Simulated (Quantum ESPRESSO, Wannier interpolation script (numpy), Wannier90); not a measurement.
# 1T CrSeTe monolayer: anomalous Hall and Nernst conductivities from Wannier functions, part 3 of 3

Wanted: a Wannier model of 1T CrSeTe monolayer with spin–orbit coupling, checked against the run, and its Hall response.

Quantum ESPRESSO and Wannier90; PBE with U = 1.75 eV on Cr, plane waves, spinors with spin–orbit coupling; Wannier interpolation.

So far. Step 3 (Relaxation): Over 14 geometries the lattice constant goes from 3.617 to 3.558 Å and the thickness between the outer atoms from 3.22 to 3.35 Å; the total force ends at 0.012 eV/Å. Step 4 (Self-consistent run): The run ends ferromagnetic, in the typed pattern.

## Step 11: Interpolation on dense meshes

Level of this step: Wannier interpolation of PBE+U plane-wave DFT on spinors with spin-orbit coupling, PseudoDojo norm-conserving fully relativistic potentials; rigid bands, intrinsic parts; majority spin along the axis (Wannier interpolation script (numpy)).

The Berry curvature peaks sharply where spin–orbit coupling splits states near the Fermi energy, so the sum is repeated on finer meshes, and a temperature smooths the occupation step.

A script takes Wannier90's subspace and gauge as they are, with no iterations of its own, and reads the exact spin matrices. Pairs of states closer than 0.02 eV are damped in the spin and orbital sums (the key broadening serves the optics alone). Meshes are rounded to multiples of the Wannier mesh, and the results are averaged over the point group, which imposes its zeros and equalities. The cell holds 16.1 Å along the normal, vacuum included. Logs give S/cm of that cell; tables and results give the sheet's conductance, and components with a current or field along the normal have no meaning. The axis is that of the majority spin, which the programs print as a positive magnetization.

Contents of berry.in:

```
seed = w
model = wannier90
reduce_mesh = true
fermi_energy = 0.81794
temperature = 300
threads = 4
electrons = 18
moments = -0.000 0.000 3.005  0.000 -0.000 -0.233  0.000 -0.000 -0.121
meshes = 55 55 1  115 115 1  170 170 1
outer_window = -12.5 20.8
frozen_window = -12.5 3.82
broadening = 0.05
plane = -0.5 -0.5 -0.0  1 0 0  0 1 0
plane_points = 61
node_window = 0.2
node_mesh = 14
```

Launch:

```bash
python berry.py berry.in
```

The program printed:

```text
Wannier interpolation of Berry-phase quantities

 bands 94, functions 28, k-points 25 (5 5 1), neighbours 8
 states in the outer window: 81 to 93; frozen: 22 to 23
 subspace: Omega_I = 30.2973 A^2 [...]; least singular value of the projections 2.16e-01; [...]; share on the trial orbitals 0.9191
 total spread 35.7147 A^2
   n      centre (A)                     spread (A^2)
   1    0.0000   -0.0008    7.1097     1.5646
   2    0.0000   -0.0055    6.9608     1.6590
   3    0.0000   -0.0035    8.2889     0.7691
   4   -0.0003   -0.0300    8.3278     1.2664
   5    0.0000   -0.0081    8.1916     0.8052
   6    0.0003   -0.0312    8.1438     1.0205
[...]
sums are averaged over 6 operations of the point group (3 with time reversal)
 Fermi level of the model for 18 electrons at 300 K: 0.8693 eV (+51 meV from the typed one)
 model ready after 1 s

 anomalous Hall conductivity at the Fermi level (S/cm)
   mesh            T = 0: yz          zx          xy    |  T: yz          zx          xy       seconds   points summed
   55   55    1          0.0         0.0        46.5  |         0.0         0.0        46.0       1.2      3025
  115  115    1          0.0         0.0        43.3  |         0.0         0.0        44.8       1.0      2500
  170  170    1          0.0         0.0        44.5  |         0.0         0.0        44.9       2.0      5250
 mesh 55 55 1: spin Hall z:xy x:yz y:zx      55.6       8.1       4.1; orbital     360.9     -17.6     188.2; Nernst   0.000   0.000   0.018
 mesh 115 115 1: spin Hall z:xy x:yz y:zx      55.9       8.1       4.1; orbital     360.9     -17.7     188.2; Nernst   0.000   0.000   0.018
 mesh 170 170 1: spin Hall z:xy x:yz y:zx      55.9       8.1       4.1; orbital     360.8     -17.7     188.2; Nernst   0.000   0.000   0.024
 largest part removed by the averaging on the shifted mesh 55 55 1 (noise of model and mesh): ahc 0, shc 0, ohc 1

 at the Fermi level, T = 300 K: states below 18.000, density of states 1.083 /eV a cell
 anomalous Nernst conductivity yz zx xy (A/(m K)):     0.000     0.000     0.024
 plasma energies xx yy zz (eV):    2.885    2.885    0.000
 spin moment of the model (muB):    0.000    0.000    2.769
 orbital moment about the atoms (muB):   0.0000   0.0000  -0.0121
 spin Hall conductivity ((hbar/e) S/cm); rows current, columns field
   x        13.5        0.0        0.0
             0.0      -13.5        8.1
             0.0       -4.1        0.0
   y         0.0      -13.5       -8.1
           -13.5        0.0        0.0
             4.1        0.0        0.0
   z         0.0       55.9        0.0
           -55.9        0.0        0.0
             0.0        0.0        0.0
 orbital (atom-centred) Hall conductivity ((hbar/e) S/cm); rows current, columns field
   x        53.7        0.0        0.0
             0.0      -53.7      -17.7
             0.0     -188.2        0.0
   y         0.0      -53.7       17.7
           -53.7        0.0        0.0
           188.2        0.0        0.0
   z         0.0      360.8        0.0
          -360.8        0.0        0.0
             0.0        0.0        0.0
 Berry curvature dipole D_ab:   0.0000   0.0034   0.0000  -0.0034   0.0000   0.0000   0.0000   0.0000   0.0000

[...]
curvature map on 61 x 61 points: largest |Omega| x y z (A^2)        2.4        2.1       10.3

 touching points of neighbouring bands within 0.2 eV: 0 found (0 s; the search isn't exhaustive)
    k (fractional)              lower band  E-EF (eV)  Chern number

 done after 8 s
```

Run time: 8 s. Hardware: 4 threads of Arm Neoverse V1, shared host; peak memory 0.2 GiB; 21 s of CPU time.

Counting electrons on the dense mesh moves the Fermi energy by +51 meV from the typed one; the mesh and smearing of the self-consistent run and the miss of the model all enter. All sums of the script use the moved value.

The model follows the run's bands within 1.5 eV of the Fermi energy to 10 meV r.m.s. and 44 meV at worst, inside the 50 and 400 meV that were set as limits.

On the meshes from coarse to fine the Hall conductance at 300 K reads 0.191, 0.186 and 0.186 e²/h. The last step changes it by under 1 %, so at the Fermi energy the sum has settled for this model.

On the meshes from coarse to fine the spin Hall component z:xy at 300 K reads 0.231, 0.232 and 0.232 (hbar/e) e²/h. The last step changes it by under 1 %, so at the Fermi energy the sum has settled for this model.

T = 300 K, mesh [170, 170, 1]. Table of anomalous Hall conductivity, xy by shift of the Fermi energy, zero at the neutral filling:

```csv
shift of the Fermi energy (eV),"anomalous Hall conductivity, xy (e²/h)"
-1.50,1.72
-1.40,-1.21
-1.35,-1.51
-1.25,-1.37
-1.20,-1.58
-1.10,-1.12
-1.00,-0.317
-0.95,-0.144
-0.85,0.172
-0.75,0.448
-0.70,0.445
-0.60,0.349
-0.55,0.283
-0.45,0.178
-0.35,0.152
-0.30,0.137
-0.20,0.284
-0.10,0.254
-0.05,0.198
0.00,0.186
0.05,0.185
0.10,0.186
0.20,0.188
0.30,0.196
0.35,0.2
0.45,0.213
0.55,0.235
0.60,0.25
0.70,0.285
0.75,0.305
0.85,0.349
0.95,0.362
1.00,0.335
1.10,0.327
1.20,0.253
1.25,0.173
1.35,-0.09
1.40,-0.202
1.50,-0.316
```

T = 300 K, mesh [170, 170, 1]. Table of spin Hall conductivity, z:xy by shift of the Fermi energy, zero at the neutral filling:

```csv
shift of the Fermi energy (eV),"spin Hall conductivity, z:xy ((hbar/e) e²/h)"
-1.50,-0.577
-1.40,-0.324
-1.35,-0.127
-1.25,-0.056
-1.20,0.19
-1.10,0.42
-1.00,0.376
-0.95,0.475
-0.85,0.623
-0.75,0.674
-0.70,0.672
-0.60,0.57
-0.55,0.493
-0.45,0.366
-0.35,0.281
-0.30,0.24
-0.20,0.204
-0.10,0.217
-0.05,0.227
0.00,0.232
0.05,0.237
0.10,0.242
0.20,0.255
0.30,0.269
0.35,0.276
0.45,0.288
0.55,0.296
0.60,0.298
0.70,0.297
0.75,0.294
0.85,0.284
0.95,0.281
1.00,0.291
1.10,0.275
1.20,0.267
1.25,0.272
1.35,0.315
1.40,0.325
1.50,0.293
```

Sign(Ω) log10(1 + |Ω|/Å²), Ω along z of the filled states over k along [1.0, 0.0, 0.0] and k along [0.0, 1.0, 0.0].

Values, 12 rows by 16 columns, each cell a mean:
```
-0.08  0.15  0.29  0.33  0.29  0.31  0.23  0.10 -0.18 -0.31 -0.47 -0.55 -0.56 -0.52 -0.39 -0.23
-0.30 -0.12  0.09  0.10  0.00  0.02  0.09  0.09 -0.12 -0.28 -0.47 -0.58 -0.61 -0.61 -0.57 -0.44
-0.41 -0.03  0.02  0.08  0.30  0.55  0.40  0.17 -0.01  0.06 -0.28 -0.53 -0.60 -0.61 -0.60 -0.54
-0.41  0.16  0.23 -0.21 -0.15 -0.17 -0.41 -0.21 -0.26 -0.07  0.26 -0.08 -0.48 -0.56 -0.57 -0.53
-0.35 -0.01  0.22 -0.38 -0.80 -0.65 -0.33 -0.36 -0.50 -0.80 -0.35  0.23 -0.05 -0.34 -0.40 -0.40
-0.18 -0.05  0.00 -0.18 -0.46 -0.53 -0.05 -0.04 -0.03 -0.33 -0.66 -0.15  0.01 -0.10 -0.21 -0.20
 0.15  0.15  0.16  0.16  0.21 -0.30 -0.43 -0.10 -0.03 -0.14 -0.65 -0.02  0.26  0.17  0.05  0.13
 0.37  0.37  0.32  0.13  0.16  0.51 -0.20 -0.55 -0.25 -0.26 -0.72 -0.05  0.60  0.22  0.05  0.32
 0.50  0.54  0.53  0.44  0.08  0.07  0.33  0.14 -0.44 -0.81 -0.67  0.07  0.37  0.21 -0.12  0.37
 0.51  0.57  0.58  0.56  0.49  0.26  0.10  0.15 -0.08 -0.20 -0.23 -0.08  0.04  0.19  0.08  0.38
 0.41  0.54  0.58  0.57  0.55  0.45  0.25  0.09 -0.03  0.13  0.24  0.26  0.09 -0.02  0.07  0.27
 0.19  0.36  0.50  0.53  0.52  0.44  0.29  0.12 -0.16 -0.26 -0.34 -0.33 -0.37 -0.32 -0.20  0.02
```
Columns: k along [1.0, 0.0, 0.0] from -0.5 to 0.5; rows upwards: k along [0.0, 1.0, 0.0] from -0.5 to 0.5.

## Step 12: A check by hand

The log gives 44.9 S/cm for a cell 16.08 Å high. A sheet's conductance is that value times the height: 44.9 S/cm × 16.08×10⁻⁸ cm = 0.722×10⁻⁵ S. One quantum is e²/h = 3.874×10⁻⁵ S, so the sheet carries 0.186 e²/h, whatever the vacuum.

## Step 13: Summary of results

```yaml
state: ferromagnetic
anomalous_hall_conductivity_at_300_k_sigma_xy: 0.186 e²/h
anomalous_nernst_conductivity_at_300_k: 0.039 nA/K, in doubt
spin_hall_conductivity_z_xy_spin_current_field_at_300_k: 0.232 (hbar/e) e²/h
wannier_functions: 28, miss along the path 10 meV r.m.s. near the Fermi energy
```

What this shows: At 300 K the intrinsic Hall conductivity of the sheet is 0.186 e²/h. The spin Hall conductivity z:xy is 0.232 (hbar/e) e²/h. Within ±1.0 eV this spin Hall component is largest in size, about 0.67, with the Fermi energy shifted by -0.75 eV; away from zero shift the mesh wasn't checked. In doubt: the Nernst value (not checked against a second model). A shift of the Fermi energy by ±0.1 eV moves the largest component between 0.185 and 0.254 e²/h. The curvature on the map reaches about 10 Å². In the results only the spin Hall component with the spin along the moments is given; where spin–orbit splittings are small, it also hangs on the damping of close pairs (0.02 eV here). Only the intrinsic part is computed; wherever there are carriers, scattering adds side-jump and skew parts of either sign. The typed magnetic state was kept; it was not shown to be the lowest, and a real sample may order otherwise.

[Logs and program files are shortened in this print: banners, set-up blocks, solver, clock and traceback lines can be left out without a mark of their own.]

[Logs are printed without paths, hosts, clocks, repeated set-up lines and the standing remarks that a program may print on its own settings, such as how far it seeks lower states.]

[Hosts, paths, dates, database ids (printed as entryN), source tags and the programs' standing remarks are cut or masked in the printed files.]

[Where a cell is said to come from a database of computed structures, the database is the Materials Project.]

[Lattice constants of own cells that a recipe calls measured were typed without a cited source.]

[This study's Quantum ESPRESSO runs used version 7.5.]
